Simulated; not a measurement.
# Is the response still linear at 0.3 V/Å? 1T-CaBr2 4 layers, AA

The dipole of a slab grows in proportion to a weak field along its normal. Does the weak-field slope carry to a strong field?

How it was computed: unnamed code, plane waves with PAW datasets (the program's set soft_1), PBE-D3(BJ); atoms held at their relaxed places, 18 Å of vacuum, dipole correction, cell area 15.37 Å², 12×12 k-points, smearing 0.02585 eV. Without field the slab has a gap of 4.54 eV.

| run | field (V/Å) | dipole (e·Å) |
| --- | --- | --- |
| run 1 | −0.10 | −0.14259 |
| run 2 | 0.00 | 0.00000 |
| run 3 | 0.10 | 0.14259 |
| run 4 | 0.30 | ? |

Q: Estimate the withheld value from the rows shown.

A least-squares line through the 3 rows shown has slope 1.425900 and intercept 0.000000; no row lies more than 0.00001 e·Å off it. A perfect conductor with that slope would be 180.95 × 1.42590 / 15.37 = 16.79 Å thick. At 0.30 it gives 1.425900 × 0.30 + 0.000000 = 0.42777 e·Å, beyond the rows fitted. Rounding and scatter of the rows alone allow about ±0.00001 e·Å there.

The run itself gives 0.42790 e·Å: a miss of +0.00013 e·Å. That is under 1 % of the induced dipole, so the response is still linear.

Caveats: Ions are held, so this is the electronic response. Of the series that stay linear within 1 %, this collection keeps about one in seven, and it keeps all that bend.

Wall times in the study that this comes from, which may hold more runs than are used here (PBE-D3(BJ), CaBr2, 12 atoms, k-mesh 12×12×1, cutoff 420 eV), all on 4 threads of Intel Xeon Platinum 8488C (Sapphire Rapids), shared host:

| run | runs | wall time |
| --- | --- | --- |
| cell relaxation | 1 | 2.1 min |
| SCF, bands and DOS | 1 | 35 s |
| SCF and bands | 4 | 34 to 37 s each |
